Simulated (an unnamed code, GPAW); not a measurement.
# Si(111) with SiF3 on 25 % of the top atoms and H on the rest: bands and core levels

What would XPS and angle-resolved spectra of Si(111) with SiF3 on 25 % of the top atoms and H on the rest look like?

Method: DFT, PBE, plane-wave PAW, default files, scalar-relativistic, in the first sound run; inputs show where later runs differ, in the unnamed code and GPAW 26.7.0.

### Step 1. The structure

The cell holds 35 atoms: 3 F, 25 Si and 7 H. Cell: a = 7.679 Å, b = 7.679 Å, c = 25.218 Å, α = 90.0°, β = 90.0°, γ = 60.0°. It derives from Si. How the cell was made: terminated face; group: SiF3; share of top atoms: 0.25; rest: H; oxygen in back bonds: 0; lower face: H. Regions: ad, 7 atoms (1 Si, 3 F and 3 H); L1, 4 atoms (4 Si); L2, 4 atoms (4 Si); L3, 4 atoms (4 Si); mid, 4 atoms (4 Si); rest, 12 atoms (8 Si and 4 H). Vacuum lies along c.

### Step 2. Relaxation

The cut or typed positions aren't at rest, and spectra shift with geometry, so the relaxation comes first. 12 atoms are held to stand for the bulk. A dipole correction cancels the field between unlike faces.

Contents of input.yaml:

```yaml
crystal:
  lattice:
    - [7.6791796437, 0.0, 0.0]
    - [3.8395898218, 6.6503646517, 0.0]
    - [0.0, 0.0, 25.2181769138]
  atoms:
    - { symbol: F, position: [4.4819e-05, 0.196456907, 0.722422441] }
    - { symbol: F, position: [0.803498829, 4.3708e-05, 0.722422441] }
    - { symbol: F, position: [0.196458019, 0.803499384, 0.722422441] }
    - { symbol: Si, position: [0.0, 0.0, 0.701231377] }
    - { symbol: H, position: [0.5, 0.0, 0.669508227] }
    - { symbol: H, position: [0.0, 0.5, 0.669508227] }
    - { symbol: H, position: [0.5, 0.5, 0.669508227] }
    - { symbol: Si, position: [0.0, 0.0, 0.615182333] }
    - { symbol: Si, position: [0.5, 0.0, 0.615182333] }
    - { symbol: Si, position: [0.0, 0.5, 0.615182333] }
    - { symbol: Si, position: [0.5, 0.5, 0.615182333] }
    - { symbol: Si, position: [0.833333333, 0.333333333, 0.584103441] }
    - { symbol: Si, position: [0.333333333, 0.333333333, 0.584103441] }
    - { symbol: Si, position: [0.833333333, 0.833333333, 0.584103441] }
    - { symbol: Si, position: [0.333333333, 0.833333333, 0.584103441] }
    - { symbol: Si, position: [0.833333333, 0.333333333, 0.490866766] }
    - { symbol: Si, position: [0.333333333, 0.333333333, 0.490866766] }
    - { symbol: Si, position: [0.833333333, 0.833333333, 0.490866766] }
    - { symbol: Si, position: [0.333333333, 0.833333333, 0.490866766] }
    - { symbol: Si, position: [0.166666667, 0.166666667, 0.459787874] }
    - { symbol: Si, position: [0.666666667, 0.166666667, 0.459787874] }
    - { symbol: Si, position: [0.166666667, 0.666666667, 0.459787874] }
    - { symbol: Si, position: [0.666666667, 0.666666667, 0.459787874] }
    - { symbol: Si, position: [0.166666667, 0.166666667, 0.366551199] }
    - { symbol: Si, position: [0.666666667, 0.166666667, 0.366551199] }
    - { symbol: Si, position: [0.166666667, 0.666666667, 0.366551199] }
    - { symbol: Si, position: [0.666666667, 0.666666667, 0.366551199] }
    - { symbol: Si, position: [0.0, 0.0, 0.335472307] }
    - { symbol: Si, position: [0.5, 0.0, 0.335472307] }
    - { symbol: Si, position: [0.0, 0.5, 0.335472307] }
    - { symbol: Si, position: [0.5, 0.5, 0.335472307] }
    - { symbol: H, position: [0.0, 0.0, 0.277577559] }
    - { symbol: H, position: [0.5, 0.0, 0.277577559] }
    - { symbol: H, position: [0.0, 0.5, 0.277577559] }
    - { symbol: H, position: [0.5, 0.5, 0.277577559] }
kpoints:
  mp_grid: { grid: [3, 3, 1] }
scf:
  occupations: { method: fermi_dirac, width: 0.02 }
  n_extra_bands: 25
hamiltonian:
  xc: pbe
  pseudopotentials: { kind: paw }
output:
  forces: true
  write_potential: true
  volumetric_format: []
efield:
  axis: 3
  dipole_correction: true
relax:
  f_tol: 0.03
  max_steps: 70
  constraints: [{ sites: [23, 24, 25, 26, 27, 28, 29, 30, 31, 32, 33, 34] }]
```

Run with:

```sh
$ dft run input.yaml --threads 8 --pin off --max-ram 24576MiB --backend cpu --events-out ev --progress --plain --runs-dir out
```

Numbers of over 12 decimals in the logs are rounded to 6 here.

Output:

```text
Warning: the atoms were moved onto the symmetric positions of the space group found under crystal.symmetry.tolerance 1.0e-5 (fractional; no operation is sought that the atoms, as they stand in a round, miss by more than twice it, and no atom is moved by as much as it), and the run uses the moved positions. Before a round's move an operation carried an atom to 1.41e-5 Å from where it should land, the largest such dist [...]
scf.n_extra_bands = 25 over 64 filled bands (N_el = 128.0): the run solves 89 bands
Engine: dft, aarch64-unknown-linux-gnu
Pseudopotentials: kind: paw
Pseudopotential: F, paw, valence charge 7, recommended cutoff 420 eV (normal), F.paw
Pseudopotential: Si, paw, valence charge 4, recommended cutoff 420 eV (normal), Si.paw
Pseudopotential: H, paw, valence charge 1, recommended cutoff 420 eV (normal), H.paw
Functional definition: PBE
  parameter kappa = 0.804
  parameter beta = 0.066725
  exchange = pbe_x(kappa = kappa, mu = beta*pi^2/3)
  correlation = pbe_c(beta = beta)
Crystal: 35 atoms, lattice volume = 1287.876 Å³
Basis set: ecut = 420 eV, 25063 PW (Γ), exchange–correlation on 108×108×360 points (8 copies of the dense FFT grid, shifted against one another)
Bands: 89, of which v1, the nominal top of the filled ones, is band 64 counted from 1 (63 counted from 0)
Symmetry: 3 space group operations
Space group: P3 (ITA 143), of the structure as read, at distance tolerance 1.1e-4 Å
k-points: 3 of 9 (time reversal used)
Non-local potential: F, projectors of the file, l = 0: 2, l = 1: 2, l = 2: 1
Non-local potential: Si, projectors of the file, l = 0: 2, l = 1: 2, l = 2: 2
Non-local potential: H, projectors of the file, l = 0: 2, l = 1: 1
PAW form: soft (Blöchl's): semilocal exchange-correlation on the pseudo side does not see the compensation charge
PAW one-centre angular grid: F, 110 points (default); XC on 64 Gauss nodes
PAW one-centre angular grid: Si, 110 points (default); XC on 64 Gauss nodes
PAW one-centre angular grid: H, 110 points (default); XC on 64 Gauss nodes
Initial density: superposition of atomic densities (neutral atoms: chi_scale 0, normalization atom), corrected by the library's trained network
Initial wavefunctions: pseudopotential atomic-orbital guess
Functional: x = pbe(κ = 0.804, μ = 0.219515), c = pbe(β = 0.066725)
SCF iter   1: F=—  HF=-18433.168373 eV  |F-HF|=—  |Δ(HF+E_count)|=         —  Δρ=2.12e-3  dr2=5.75e-1  ethr=1.77e-3  p=-0.163 e·Å  D=-2.28e-2 V/Å  ΔV_dip=0.58 eV  dr2_dipole=1.75e-3  V_vac-E_F(+/−)=4.33/3.75 eV  ⟨swp⟩=8.7  Hψ=1503  notcnv=0  defer=15
efield: sawtooth ramp at fractional position 0.9500 (placed from the atoms, in the widest stretch of the axis that holds none; the zero of the levels goes with the place), width 0.1000; the density the first Hamiltonian is built on has a dipole p = -0.163 e·Å; the dipole correction subtracts the counter field D = -2.28e-2 V/Å, which shifts the + side's vacuum level by +0.58 eV against the − side's; the planar-averaged density in the ramp window peaks in size at 6.0e-6 e/Å³
preconditioner: auto → Resta (q_TF=auto, 1.857 Å⁻¹)  ε∞=2.9  [insulator: Δε(μ)=1.140 eV  Ē_g=8.319 eV  σ=0.020 eV  W_gap=1.00  n_scr=134 (ndim 8)  ℏωp=11.4 eV  f_vac=0.505  D(μ)=0.00/eV (n_scr^D=0)  ε∞_Penn≈2.9  vacuum switching on, ρ_ref=5.0e-3 e/Å³]
SCF iter   2: F=—  HF=-18433.085909 eV  |F-HF|=—  |Δ(HF+E_count)|=   8.25e-2  Δρ=9.26e-4  dr2=3.39e-2  ethr=4.50e-4  p=-0.137 e·Å  D=-1.93e-2 V/Å  ΔV_dip=0.49 eV  dr2_dipole=2.20e-3  V_vac-E_F(+/−)=4.67/4.19 eV  ⟨swp⟩=4.0  Hψ=387  notcnv=0  defer=56
SCF iter   3: F=—  HF=-18433.083149 eV  |F-HF|=—  |Δ(HF+E_count)|=   2.76e-3  Δρ=3.98e-4  dr2=4.07e-3  ethr=2.65e-5  p=-0.163 e·Å  D=-2.30e-2 V/Å  ΔV_dip=0.58 eV  dr2_dipole=1.06e-4  V_vac-E_F(+/−)=4.69/4.11 eV  ⟨swp⟩=3.0  Hψ=323  notcnv=0  defer=56
SCF iter   4: F=—  HF=-18433.084691 eV  |F-HF|=—  |Δ(HF+E_count)|=   1.54e-3  Δρ=1.82e-4  dr2=2.62e-3  ethr=3.18e-6  p=-0.152 e·Å  D=-2.14e-2 V/Å  ΔV_dip=0.54 eV  dr2_dipole=1.16e-3  V_vac-E_F(+/−)=4.71/4.17 eV  ⟨swp⟩=2.0  Hψ=458  notcnv=0  defer=56
SCF iter   5: F=—  HF=-18433.084606 eV  |F-HF|=—  |Δ(HF+E_count)|=   8.53e-5  Δρ=5.97e-5  dr2=8.46e-5  ethr=2.05e-6  p=-0.169 e·Å  D=-2.38e-2 V/Å  ΔV_dip=0.60 eV  dr2_dipole=4.57e-6  V_vac-E_F(+/−)=4.76/4.16 eV  ⟨swp⟩=2.0  Hψ=276  notcnv=0  defer=56
SCF iter   6: F=-18433.084627 eV  HF=-18433.084626 eV  |F-HF|=1.18e-6  |Δ(HF+E_count)|=   2.01e-5  Δρ=2.37e-5  dr2=8.38e-6  ethr=1.76e-8  p=-0.169 e·Å  D=-2.38e-2 V/Å  ΔV_dip=0.60 eV  dr2_dipole=2.06e-8  V_vac-E_F(+/−)=4.77/4.17 eV  ⟨swp⟩=12.0  Hψ=2578  notcnv=0
SCF 1 converged in 6 iterations: F = -18433.084627 eV  dr2 = 8.38e-6
  greatest PAW one-centre occupation: 0.933 electrons in one spin orbital (limit 2), on the F atom at site 2 (counted from 0), in its partial waves of l = 0
relax step   1: F+E_penalty+E_count = -18433.08462743 eV  Δ(F+E_penalty+E_count) = +0.000e0 eV  max|allowed force component| = 2.834e0 eV/Å  Δτ_max = 0.0000 Å  (6 SCF iters, dr2 threshold 2.25e-5 eV, accepted)
Initial density: handed on by an earlier stage of this run
Initial wavefunctions: those handed on with the density
iter 1 solved again at ethr=2.71e-4 eV; its pass at ethr=3.10e-3 eV (dr2=3.47e-1 eV) is discarded
SCF iter   1: F=—  HF=-18433.820250 eV  |F-HF|=—  |Δ(HF+E_count)|=         —  Δρ=6.80e-3  dr2=3.54e-1  ethr=2.71e-4  p=-0.169 e·Å  D=-2.38e-2 V/Å  ΔV_dip=0.60 eV  dr2_dipole=2.33e-3  V_vac-E_F(+/−)=4.74/4.14 eV  ⟨swp⟩=1.7  Hψ=1076  notcnv=0  defer=46
efield: sawtooth ramp at fractional position 0.9500 (handed on by an earlier solve), width 0.1000; the density the first Hamiltonian is built on has a dipole p = -0.169 e·Å; the dipole correction subtracts the counter field D = -2.38e-2 V/Å, which shifts the + side's vacuum level by +0.60 eV against the − side's; the planar-averaged density in the ramp window peaks in size at 1.8e-6 e/Å³
preconditioner: auto → Resta (q_TF=auto, 1.857 Å⁻¹)  ε∞=2.9  [insulator: Δε(μ)=1.113 eV  Ē_g=8.249 eV  σ=0.020 eV  W_gap=1.00  n_scr=134 (ndim 8)  ℏωp=11.4 eV  f_vac=0.497  D(μ)=0.00/eV (n_scr^D=0)  ε∞_Penn≈2.9  vacuum switching on, ρ_ref=4.9e-3 e/Å³]
SCF iter   2: F=—  HF=-18433.748900 eV  |F-HF|=—  |Δ(HF+E_count)|=   7.13e-2  Δρ=3.34e-3  dr2=6.90e-2  ethr=2.71e-4  p=-0.218 e·Å  D=-3.06e-2 V/Å  ΔV_dip=0.77 eV  dr2_dipole=9.71e-4  V_vac-E_F(+/−)=4.91/4.14 eV  ⟨swp⟩=2.0  Hψ=336  notcnv=0  defer=46
[...]
SCF iter   6: F=—  HF=-18433.867518 eV  |F-HF|=—  |Δ(HF+E_count)|=   1.96e-6  Δρ=8.26e-6  dr2=6.10e-7  ethr=8.26e-9  p=-0.279 e·Å  D=-3.92e-2 V/Å  ΔV_dip=0.99 eV  dr2_dipole=4.79e-9  V_vac-E_F(+/−)=5.12/4.13 eV  ⟨swp⟩=2.0  Hψ=404  notcnv=0  defer=55
SCF iter   7: F=-18433.867519 eV  HF=-18433.867519 eV  |F-HF|=2.84e-10  |Δ(HF+E_count)|=   2.03e-7  Δρ=1.65e-6  dr2=3.77e-8  ethr=7.81e-11  p=-0.279 e·Å  D=-3.92e-2 V/Å  ΔV_dip=0.99 eV  dr2_dipole=1.95e-9  V_vac-E_F(+/−)=5.12/4.13 eV  ⟨swp⟩=10.0  Hψ=1956  notcnv=0
SCF 16 converged in 7 iterations: F = -18433.867519 eV  dr2 = 3.77e-8
relax step  16: F+E_penalty+E_count = -18433.86751852 eV  Δ(F+E_penalty+E_count) = -4.887e-4 eV  max|allowed force component| = 2.500e-2 eV/Å  Δτ_max = 0.0574 Å  (7 SCF iters, accepted)
NSCF: frozen V_eff on 3 k-points
the band table was solved once a step of the walk had ended and its energy, with any forces and stress, was formed, with the checks that follow a solve (1713 applications of the Hamiltonian). They found nothing against the state; the energy, forces and stress were not computed again (output.eigenvalues in the input reference)
WARN: The output density's exchange-correlation potential varies sharply where the density is thin. Do not read a vacuum level from v_tot or v_xc, or from such a field of the output density. On a cell that repeats whose density bears no net charge and no dipole along the vacuum's axis use v_es (v_loc + v_h of the components); under efield.dipole_correction with no amplitude use v_es + v_field, which holds any externa [...]
SCF converged after 7 iterations
Free energy (F): -18433.867519 eV
Harris-Foulkes:  -18433.867519 eV  (|F-HF|=2.84e-10)
Internal energy: -18433.867519 eV  (E = F + TS)
E sigma→0 (E₀):  -18433.867519 eV
Fermi energy:    0.071707 eV
Dipole field:    D = -0.039195 V/Å  (p = -0.278960 e·Å, saw-weighted, corrected)
Work function:   Φ+ = 5.1165 eV   Φ− = 4.1281 eV
Levels:          The Fermi level and band energies are counted from a zero that moves with the ramp; work functions are not
--- Per-component energies (eV) ---
  E_band       = -835.795308
  E_kinetic    = 1726.670418
  E_local      = -34779.435651  (includes V_loc(G=0)·N_el)
  E_nonlocal   = 878.718048
  E_hartree    = 16577.136419
  E_xc         = -1679.371467
  E_vxc        = -1552.697817  (∫ρ·V_xc dr)
  E_paw        = -13426.500100  (= ΣΔE_a)
  E_vpaw       = -266.329982  (= ΣTr[D̂ρ^β])
  E_aug_tail   = -0.002355  (compensation charges beyond the density's cutoff)
  E_efield     = 0.005467  (sawtooth field / dipole correction)
  E_vefield    = 3.018721  (∫n·V_field dr)
  E_ewald      = 12268.911702
  E_smearing   = -0.000000  (= −TS)
  E_closure    = -0.000000  (closes the sum)
  Σ components = -18433.867519   (vs F -18433.867519, Δ=0.00e0)
--- Forces (eV/Å), atoms counted from 1 ---
  atom   1  F     -0.02026985    -0.01489362    -0.00584921
  atom   2  F      0.02303318    -0.01010739    -0.00584921
  atom   3  F     -0.00276333     0.02500102    -0.00584921
  atom   4  Si     0.00000000    -0.00000000     0.01531756
  atom   5  H     -0.00043940    -0.00009184    -0.00133561
  atom   6  H      0.00014017     0.00042645    -0.00133561
  atom   7  H      0.00029923    -0.00033462    -0.00133561
  atom   8  Si    -0.00000000     0.00000000     0.00259273
  atom   9  Si     0.00083200     0.00060399     0.00034188
  atom  10  Si     0.00010707    -0.00102253     0.00034188
  atom  11  Si    -0.00093907     0.00041854     0.00034188
  atom  12  Si    -0.00014467    -0.00084470     0.00144211
  atom  13  Si     0.00000000    -0.00000000    -0.00205269
  atom  14  Si     0.00080387     0.00029706     0.00144211
  atom  15  Si    -0.00065920     0.00054764     0.00144211
  atom  16  Si     0.00022550     0.00132185     0.00020342
  atom  17  Si     0.00000000     0.00000000    -0.00005990
  atom  18  Si    -0.00125750    -0.00046563     0.00020342
  atom  19  Si     0.00103200    -0.00085621     0.00020342
  atom  20  Si    -0.00006855    -0.00029854     0.00048326
  atom  21  Si     0.00029282     0.00008991     0.00048326
  atom  22  Si    -0.00022427     0.00020863     0.00048326
  atom  23  Si    -0.00000000    -0.00000000    -0.00079627
  atom  24  Si     0.00367570     0.00169813    -0.07374485
  atom  25  Si    -0.00330847     0.00233418    -0.07374485
  atom  26  Si    -0.00036723    -0.00403231    -0.07374485
  atom  27  Si     0.00000000     0.00000000    -0.07172582
  atom  28  Si    -0.00000000    -0.00000000     0.85396747
  atom  29  Si    -0.00013154     0.00293866     0.84921087
  atom  30  Si     0.00261073    -0.00135541     0.84921087
  atom  31  Si    -0.00247919    -0.00158325     0.84921087
  atom  32  H      0.00000000     0.00000000    -0.77685955
  atom  33  H      0.00010552    -0.00106667    -0.77751908
  atom  34  H     -0.00097652     0.00044195    -0.77751908
  atom  35  H      0.00087100     0.00062472    -0.77751908
  max |Σ_I F_I| component: 8.19e-5 eV/Å
--- Band table (eV) ---
  k-point 0: bands = [... 60 lower, -0.9380, -0.9380, -0.4920, -0.4920, 0.6413, 0.6448, 0.6448, 1.1544, ... 21 higher]
  k-point 1: bands = [... 60 lower, -1.6631, -1.5327, -1.4364, -0.8919, 0.7842, 1.4038, 1.4621, 1.5022, ... 21 higher]
  k-point 2: bands = [... 60 lower, -2.4043, -1.6572, -1.6451, -1.5804, 1.9564, 1.9581, 1.9667, 2.1491, ... 21 higher]
--- Relaxed structure (16 steps of the walk, 12 accepted, 0 SCFs on fresh bases) ---
  F+E_penalty+E_count = -18433.86751852 eV   max|allowed force component| = 2.500e-2 eV/Å
  atoms:
    - { symbol: F, position: [0.105205, 0.117785, 0.732125] }
    - { symbol: F, position: [0.777010, 0.105205, 0.732125] }
    - { symbol: F, position: [0.117785, 0.777010, 0.732125] }
    - { symbol: Si, position: [-1.4509242191950345e-17, 8.0376384852402e-18, 0.708489] }
    - { symbol: H, position: [0.500621, -0.00180543, 0.676106] }
    - { symbol: H, position: [-0.00180543, 0.501185, 0.676106] }
    - { symbol: H, position: [0.501185, 0.500621, 0.676106] }
    - { symbol: Si, position: [-1.6178677098946043e-17, 1.137650829925325e-17, 0.615572] }
    - { symbol: Si, position: [0.499733, 0.000295374, 0.616602] }
    - { symbol: Si, position: [0.000295374, 0.499972, 0.616602] }
    - { symbol: Si, position: [0.499972, 0.499733, 0.616602] }
    - { symbol: Si, position: [0.832603, 0.334974, 0.585463] }
    - { symbol: Si, position: [0.333333, 0.333333, 0.585854] }
    - { symbol: Si, position: [0.832424, 0.832603, 0.585463] }
    - { symbol: Si, position: [0.334974, 0.832424, 0.585463] }
    - { symbol: Si, position: [0.833461, 0.333121, 0.491794] }
    - { symbol: Si, position: [0.333333, 0.333333, 0.492130] }
    - { symbol: Si, position: [0.833417, 0.833461, 0.491794] }
    - { symbol: Si, position: [0.333121, 0.833417, 0.491794] }
    - { symbol: Si, position: [0.166829, 0.166806, 0.460172] }
    - { symbol: Si, position: [0.666365, 0.166829, 0.460172] }
    - { symbol: Si, position: [0.166806, 0.666365, 0.460172] }
    - { symbol: Si, position: [0.666667, 0.666667, 0.460203] }
    - { symbol: Si, position: [0.166667, 0.166667, 0.366551] }
    - { symbol: Si, position: [0.666667, 0.166667, 0.366551] }
    - { symbol: Si, position: [0.166667, 0.666667, 0.366551] }
    - { symbol: Si, position: [0.666667, 0.666667, 0.366551] }
    - { symbol: Si, position: [-1.627341535833133e-17, 1.1565984818025013e-17, 0.335472307] }
    - { symbol: Si, position: [0.500000, 1.1565984818025016e-17, 0.335472307] }
    - { symbol: Si, position: [-2.7755575615628914e-17, 0.500000, 0.335472307] }
    - { symbol: Si, position: [0.500000, 0.500000, 0.335472307] }
    - { symbol: H, position: [-1.627341535833133e-17, 1.1565984818025013e-17, 0.277578] }
    - { symbol: H, position: [0.500000, 1.1565984818025016e-17, 0.277578] }
    - { symbol: H, position: [-2.7755575615628914e-17, 0.500000, 0.277578] }
    - { symbol: H, position: [0.500000, 0.500000, 0.277578] }
```

It took 61 s on 8 threads of Arm Neoverse V2, shared host; peak memory 1.9 GiB; 7.6 min of CPU time.

Relaxation path:

| step | energy less that of the first step (eV) | largest force component (eV/Å) |
| --- | --- | --- |
| 1 | 0.0000 | 2.8339 |
| 2 | -0.6557 | 1.0653 |
| 3 | -0.7623 | 0.2613 |
| 4 | -0.7667 | 0.1545 |
| 5 | -0.7486 | 0.9583 |
| 6 | -0.7686 | 0.0188 |
| 7 | -0.7721 | 0.0711 |
| 8 | -0.7734 | 0.2751 |
| 9 | -0.7790 | 0.0958 |
| 10 | -0.7775 | 0.1559 |
| 11 | -0.7804 | 0.0088 |
| 12 | -0.7819 | 0.0572 |
| 13 | -0.7817 | 0.1612 |
| 14 | -0.7795 | 0.1804 |
| 15 | -0.7824 | 0.0068 |
| 16 | -0.7829 | 0.0250 |

Relaxation steps 5, 10, 13, 14 were tried and not accepted.

Forces are held to the 3 operations that the run works with; a distortion that breaks them can't arise in this run.

The atoms that moved most (Å):

| atom | dx | dy | dz | length |
| --- | --- | --- | --- | --- |
| F3 | -0.706 | -0.176 | 0.245 | 0.768 |
| F2 | 0.200 | 0.699 | 0.245 | 0.768 |
| F1 | 0.505 | -0.523 | 0.245 | 0.768 |
| Si4 | 0.000 | 0.000 | 0.183 | 0.183 |
| H5 | -0.002 | -0.012 | 0.166 | 0.167 |
| H6 | -0.009 | 0.008 | 0.166 | 0.167 |
| H7 | 0.011 | 0.004 | 0.166 | 0.167 |
| Si13 | 0.000 | 0.000 | 0.044 | 0.044 |

This step gave:

* free energy: -18433.8675 eV
* Fermi energy: 0.07171 eV
* symmetry operations: 3
* gap on the k-mesh: 1.133 eV
* ionisation potential, upper face: 5.680 eV
* upper vacuum level less the lowest empty level (Kohn–Sham affinity): 4.547 eV
* ionisation potential, lower face: 4.692 eV

The relaxation ends 22 meV an atom lower, with a largest force component of 0.025 eV/Å on the free atoms.

(Continued in part 2 of 4.)

[Logs are printed without paths, hosts, clocks, repeated set-up lines and the standing remarks that a program may print on its own settings, such as how far it seeks lower states.]

[Hosts, paths, dates, database ids (printed as entryN), source tags and the programs' standing remarks are cut or masked in the printed files.]

[Maps of the electrostatic potential energy from the unnamed code leave out the sawtooth potential of an applied field or a dipole correction, so their vacuum need not be flat; work functions include it.]
